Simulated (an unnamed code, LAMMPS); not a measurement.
# An extra electron or hole in amorphous 32Ga2O3-68GeO2 (mol %) (69 atoms), part 2 of 4

Does an extra electron or hole in amorphous 32Ga2O3-68GeO2 (mol %) (69 atoms) stay spread out, or do the atoms trap it?

unnamed code; Kohn-Sham DFT, PBE, PAW (set soft_1), plane waves.

The cell: 12 Ga, 13 Ge and 44 O. The quench rate of 20 K/ps is many orders above laboratory rates. The network of bonds at the start is that of the classical potential that made the cell. The Brillouin zone is sampled at Γ only, in a cell whose shortest periodic width is 10 Å.

So far. Step 2 (Single point at the start): The r.m.s. force at the start is 0.89 eV/Å. Step 3 (Relaxation): The relaxation converged after 17 steps, 6.86 eV below its start, with a largest force component of 0.024 eV/Å.

### 4. Single point at the relaxed geometry

The electronic structure is read at the final geometry, in a run of its own.

File input.yaml:

```yaml
crystal:
  lattice:
    - [9.60207, 0.0, 0.0]
    - [0.0, 9.60207, 0.0]
    - [0.0, 0.0, 9.60207]
  atoms:
    - { symbol: Ga, position: [0.67081, 0.74713, 0.28978] }
    - { symbol: Ga, position: [0.18025, 0.58276, 0.5727] }
    - { symbol: Ga, position: [0.16432, 0.73564, 0.92725] }
    - { symbol: Ga, position: [0.33714, 0.59157, 0.22686] }
    - { symbol: Ga, position: [0.73706, 0.13481, 0.07609] }
    - { symbol: Ga, position: [0.48106, 0.25562, 0.22106] }
    [... 57 atom lines left out ...]
    - { symbol: O, position: [0.60331, 0.38701, 0.44336] }
    - { symbol: O, position: [0.15961, 0.26544, 0.8055] }
    - { symbol: O, position: [0.32189, 0.66939, 0.0395] }
    - { symbol: O, position: [0.66684, 0.05961, 0.65466] }
    - { symbol: O, position: [0.41955, 0.15486, 0.37458] }
    - { symbol: O, position: [0.8296, 0.26791, 0.95067] }
kpoints:
  mp_grid: { grid: [1, 1, 1] }
hamiltonian:
  xc: pbe
  pseudopotentials: { kind: paw, paw: { folder: soft_1 } }
scf:
  occupations: { method: fermi_dirac, width: 0.05 }
output:
  forces: true
  stress: true
  populations: intrinsic
  dos:
    method: { smearing: { sigma: 0.15 } }
    de: 0.1
    projected: { site_lists: { Ga: [Ga], Ge: [Ge], O: [O] } }
  eigenvalues: true
  write_density: true
  write_potential: true
  volumetric_format: npy
```

Launch:

```sh
$ dft run input.yaml --threads 4 --pin off --max-ram 8192MiB --backend cpu --events-out ev --progress --plain --runs-dir out
```

Numbers of over 12 decimals in the logs are rounded to 6 here.

What it wrote:

```text
[...]
Crystal: 69 atoms, lattice volume = 885.308 Å³
Basis set: ecut = 420 eV, 17269 PW (Γ), exchange–correlation on 144×144×144 points (8 copies of the dense FFT grid, shifted against one another)
Bands: 370, of which v1, the nominal top of the filled ones, is band 301 counted from 1 (300 counted from 0)
Symmetry: 1 space group operations
[...]
k-points: 1
[...]
SCF iter   1: F=—  HF=-126216.130107 eV  |F-HF|=—  |Δ(HF+E_count)|=         —  Δρ=1.07e-1  dr2=6.42e1  ethr=3.10e-3  ⟨swp⟩=5.0  Hψ=1368  notcnv=0  defer=33
[...]
SCF iter  13: F=-126196.074856 eV  HF=-126196.074856 eV  |F-HF|=1.48e-8  |Δ(HF+E_count)|=   2.29e-7  Δρ=2.94e-6  dr2=6.82e-8  ethr=1.66e-11  ⟨swp⟩=16.0  Hψ=2848  notcnv=0
SCF 1 converged in 13 iterations: F = -126196.074856 eV  dr2 = 6.82e-8
[...]
SCF converged after 13 iterations
Free energy (F): -126196.074856 eV
[...]
Internal energy: -126196.074856 eV  (E = F + TS)
E sigma→0 (E₀):  -126196.074856 eV
Entropy (-TS):   -0.000000 eV (-0.000 meV/atom)
Fermi energy:    6.305077 eV
[...]
--- Forces (eV/Å), atoms counted from 1 ---
  atom   1  Ga    -0.00719974    -0.01086515    -0.00214087
  atom   2  Ga     0.00976464     0.00327141    -0.01272768
  atom   3  Ga    -0.01286131     0.00097729     0.00871012
  atom   4  Ga    -0.00029090     0.00099984     0.00080410
  atom   5  Ga    -0.00432059    -0.01207968    -0.00212326
  atom   6  Ga     0.01949607     0.00242659     0.00015877
  atom   7  Ga    -0.01602590    -0.00750846     0.01281553
  atom   8  Ga     0.00574043     0.01583347    -0.00646577
  atom   9  Ga    -0.00714374     0.00458992     0.00375547
  atom  10  Ga     0.00514785    -0.01329497     0.00161310
  atom  11  Ga     0.01351847     0.01364387    -0.00148451
  atom  12  Ga    -0.00982056     0.00510987    -0.00695545
  atom  13  Ge    -0.00038187     0.00837718    -0.01207000
  atom  14  Ge    -0.00190413     0.00138840     0.00231650
[...]
atom  68  O     -0.00968261     0.00958076     0.00259680
  atom  69  O     -0.00128334     0.01116172     0.00572178
  max |Σ_I F_I| component: 1.69e-5 eV/Å
--- Stress (GPa, compression-positive) ---
       -1.551302       1.192670       3.440431
        1.192670       0.858464       1.480717
        3.440431       1.480717       1.135723
  P = ⅓ Tr σ = 0.1476 GPa (1.476 kbar)
--- Band table (eV) ---
[...]
--- intrinsic populations: 69 sites ---
  site symbol       q [e]
     0     Ga     11.9516
     1     Ga     11.9356
     2     Ga     11.9551
[...]
68      O      6.7190
  spilling = 0.000000 (of n_electrons = 602.000000)
```

Wall time 14 s (4 threads of Arm Neoverse V2, shared host); peak memory 1.3 GiB.

Read from the output:

```
free energy                                      : -126196.0749 eV
free energy per atom                             : -1828.9286 eV/atom
SCF cycles                                       : 13
pressure                                         : 0.1476 GPa
r.m.s. force component                           : 0.00748 eV/Å
longest force                                    : 0.02418 eV/Å
Fermi energy                                     : 6.305 eV
gap (highest filled to lowest empty level) : 1.666 eV
```

Intrinsic-atomic-orbital charges by element and coordination:

| element | coordination | atoms | mean charge (e) | spread | least | most |
| --- | --- | --- | --- | --- | --- | --- |
| Ga | all | 12 | 1.07 | 0.0204 | 1.04 | 1.10 |
| Ga | 4 | 6 | 1.08 | 0.0203 | 1.05 | 1.10 |
| Ga | 5 | 6 | 1.06 | 0.0158 | 1.04 | 1.09 |
| Ge | all | 13 | 1.45 | 0.0207 | 1.41 | 1.50 |
| Ge | 4 | 10 | 1.46 | 0.0156 | 1.44 | 1.50 |
| Ge | 5 | 3 | 1.43 | 0.023 | 1.41 | 1.46 |
| O | all | 44 | -0.721 | 0.0188 | -0.765 | -0.682 |
| O | 2 | 23 | -0.735 | 0.0114 | -0.765 | -0.717 |
| O | 3 | 21 | -0.706 | 0.012 | -0.730 | -0.682 |

Density of states as counts of states in windows of 1 eV (from the Fermi level), total and the larger projections:

| from (eV) | to (eV) | total | O p | Ge p | Ge s | Ga d |
| --- | --- | --- | --- | --- | --- | --- |
| -14 | -13 | 64.3 | 0.8 | 0.2 | 0.1 | 60.8 |
| -13 | -12 | 1.2 | 0.0 | 0.0 | 0.0 | 1.0 |
| -12 | -11 | 0.0 | 0.0 | 0.0 | 0.0 | 0.0 |
| -11 | -10 | 1.8 | 0.9 | 0.0 | 0.7 | 0.0 |
| -10 | -9 | 5.8 | 3.0 | 0.2 | 2.0 | 0.1 |
| -9 | -8 | 11.5 | 6.2 | 0.5 | 2.9 | 0.1 |
| -8 | -7 | 11.7 | 6.9 | 0.6 | 1.3 | 0.1 |
| -7 | -6 | 21.4 | 14.3 | 2.3 | 0.5 | 0.1 |
| -6 | -5 | 27.4 | 20.0 | 3.5 | 0.3 | 0.2 |
| -5 | -4 | 33.0 | 25.5 | 2.6 | 0.2 | 0.2 |
| -4 | -3 | 41.8 | 35.8 | 1.7 | 0.2 | 0.2 |
| -3 | -2 | 53.3 | 49.4 | 0.8 | 0.1 | 0.2 |
| -2 | -1 | 52.7 | 50.5 | 0.4 | 0.1 | 0.2 |
| -1 | 0 | 3.6 | 3.5 | 0.0 | 0.0 | 0.0 |
| 0 | 1 | 2.0 | 0.3 | 0.0 | 0.5 | 0.0 |
| 1 | 2 | 0.0 | 0.0 | 0.0 | 0.0 | 0.0 |
| 2 | 3 | 2.4 | 0.7 | 0.2 | 0.3 | 0.0 |
| 3 | 4 | 12.9 | 3.7 | 1.0 | 2.7 | 0.0 |
| 4 | 5 | 17.2 | 5.0 | 1.5 | 3.3 | 0.0 |

Between -26 and -14 eV lie 272 more states.

The levels nearest the highest filled one (over half full), pooled over k-points and spins:

| level less the highest filled one (eV) | occupation |
| --- | --- |
| -0.342 | 2 |
| -0.315 | 2 |
| -0.264 | 2 |
| -0.198 | 2 |
| -0.100 | 2 |
| 0 | 2 |
| 1.67 | 0 |
| 3.55 | 0 |
| 4.00 | 0 |
| 4.03 | 0 |
| 4.26 | 0 |
| 4.40 | 0 |

Electrostatic potential energy in the bc plane at fractional x = 0.888, with atoms of Ga and Ge and O within 0.2 Å of it. With pseudopotentials it is smooth inside the atoms' cores, unlike the true potential.

Ten even steps from '_' (-29 eV) to '@' (13 eV), each cell a mean:
```
@@@@@@@@@@@@**--++**##@@@@@@####@@@@@@%%##**%%##**##@@
@@@@@@@@@@@@**==++**##@@@@@@**##%%@@@@@@%%######%%%%@@
@@@@@@@@@@@@%%%%%%%%**##%%##**%%%%@@%%%%##**%%%%@@@@@@
@@@@@@%%%%%%%%%%@@%%%%##**==**%%%%######**++%%@@@@@@@@
@@@@@@%%%%##%%%%@@@@@@%%::____==**==--==**##%%@@@@@@@@
@@@@@@%%%%####%%@@@@@@%%::____--==--------##%%@@@@@@@@
@@@@@@%%**::--##@@@@@@@@**----**----==----**%%@@@@@@@@
@@@@@@%%::____==@@@@@@@@@@@@%%%%++------==##%%@@@@@@@@
@@@@@@%%--____++@@@@@@@@@@@@@@%%##++==++##%%@@@@%%%%@@
%%@@@@@@%%****%%@@@@@@@@@@@@@@@@%%%%##%%%%@@@@**::..==
##%%%%@@@@@@@@@@@@@@@@@@@@@@@@@@@@%%%%%%@@%%%%==______
##%%%%%%@@@@@@@@@@@@@@@@@@@@@@@@@@@@@@@@%%%%%%++..__--
%%%%%%%%@@@@@@@@@@@@@@@@@@@@@@@@@@@@@@@@%%########**##
%%%%%%%%****%%@@@@%%%%%%%%@@@@@@@@@@@@@@%%######%%%%%%
@@@@@@%%****%%%%%%%%##::..--%%@@@@@@%%**++**%%%%%%%%@@
@@@@@@@@@@%%@@%%%%%%**______**@@@@%%++____::##%%@@@@@@
@@@@@@@@@@@@@@@@%%%%##::..--########==____..%%@@@@@@@@
@@@@@@@@@@@@@@@@@@@@@@%%##%%##++++****--::++@@@@@@@@@@
@@@@@@@@@@@@@@@@@@@@@@@@@@%%##====++##%%%%@@@@@@@@@@@@
==++%%@@@@@@@@@@@@@@@@@@@@%%##++==**##%%%%%%%%%%@@@@##
____++%%@@@@@@@@@@@@@@@@@@%%==::==##%%%%##******####::
____++%%@@@@@@@@@@@@@@%%%%##::__--%%%%%%**##@@%%****::
==**%%@@@@@@@@@@@@%%##******++==##@@@@##**@@@@@@%%**##
@@@@@@@@@@@@%%%%%%##**%%@@%%**%%@@@@@@##**@@@@@@##**%%
```
Columns run along b (9.6 Å; values clipped at the 3rd and 97th percentile), rows up along c (9.6 Å). Atoms in or near the plane, at fractional coordinates: Ga at (0.83, 0.04), Ga at (0.45, 0.95), Ge at (0.68, 0.73), O at (0.92, 0.55), O at (0.74, 0.32), O at (0.45, 0.34), O at (0.21, 0.66), O at (0.02, 0.12), O at (0.50, 0.77).

Valence density in the bc plane at fractional x = 0.888, with atoms of Ga and Ge and O within 0.2 Å of it. It is the smooth field of the valence electrons, not physical close to the nuclei.

Ten steps, logarithmic in the rise over the least value, from '_' (0 e/Å³) to '@' (30 e/Å³), each cell a mean:
```
__________..--==--::--%%@@##--..________..::----..____
__________..--==--::--##@@**::..______....::::..______
__________..::::::....--==--::..______..::--::..______
____________....______..------::......::----::..______
__________....________::==**++--::::----::::..________
________..::::..______::++****==--**%%**--..__________
______..--====::..____..--====----##@@%%--..__________
______::==****==..______........::==**++::____________
______::==**++--..______________..::::::..____..::::..
::____..::----::________________..::::..____..--++++==
::..______....__________________..::::..____..==****++
::..______________________________......____..--++++==
..____....::..______________________________..::::::::
____..::----::..____..::::::..________..............__
______::----::..__..::==++==::______::----::..________
______..::::..____..--++**++--..__..--++**==::________
__________________..::==++==::....::==****++::________
____________________..::::::......::--==++--..________
....______________________....::::....::::..________..
==--::____________________..::--::....____________..--
**++--..__________________::--==--::..____........::++
**++--..________________..::==++==::..__..--++==::::==
----::..______________....::--==--..__..::**@@%%==::--
....______..::::::..::==++--::::..______::**@@##--....
```
Columns run along b (9.6 Å), rows up along c (9.6 Å). Atoms in or near the plane, at fractional coordinates: Ga at (0.83, 0.04), Ga at (0.45, 0.95), Ge at (0.68, 0.73), O at (0.92, 0.55), O at (0.74, 0.32), O at (0.45, 0.34), O at (0.21, 0.66), O at (0.02, 0.12), O at (0.50, 0.77).

Between filled and empty levels lie 1.67 eV (at Γ alone); a semilocal functional tends to put such gaps too low. In a disordered cell it changes from sample to sample, and tail or defect levels can set it. Mean intrinsic-atomic-orbital charges: Ga +1.07, Ge +1.45, O -0.72 e.

(Part 2 of 4 ends here.)

[Logs are printed without paths, hosts, clocks, repeated set-up lines and the standing remarks that a program may print on its own settings, such as how far it seeks lower states.]

[Hosts, paths, dates, database ids (printed as entryN), source tags and the programs' standing remarks are cut or masked in the printed files.]
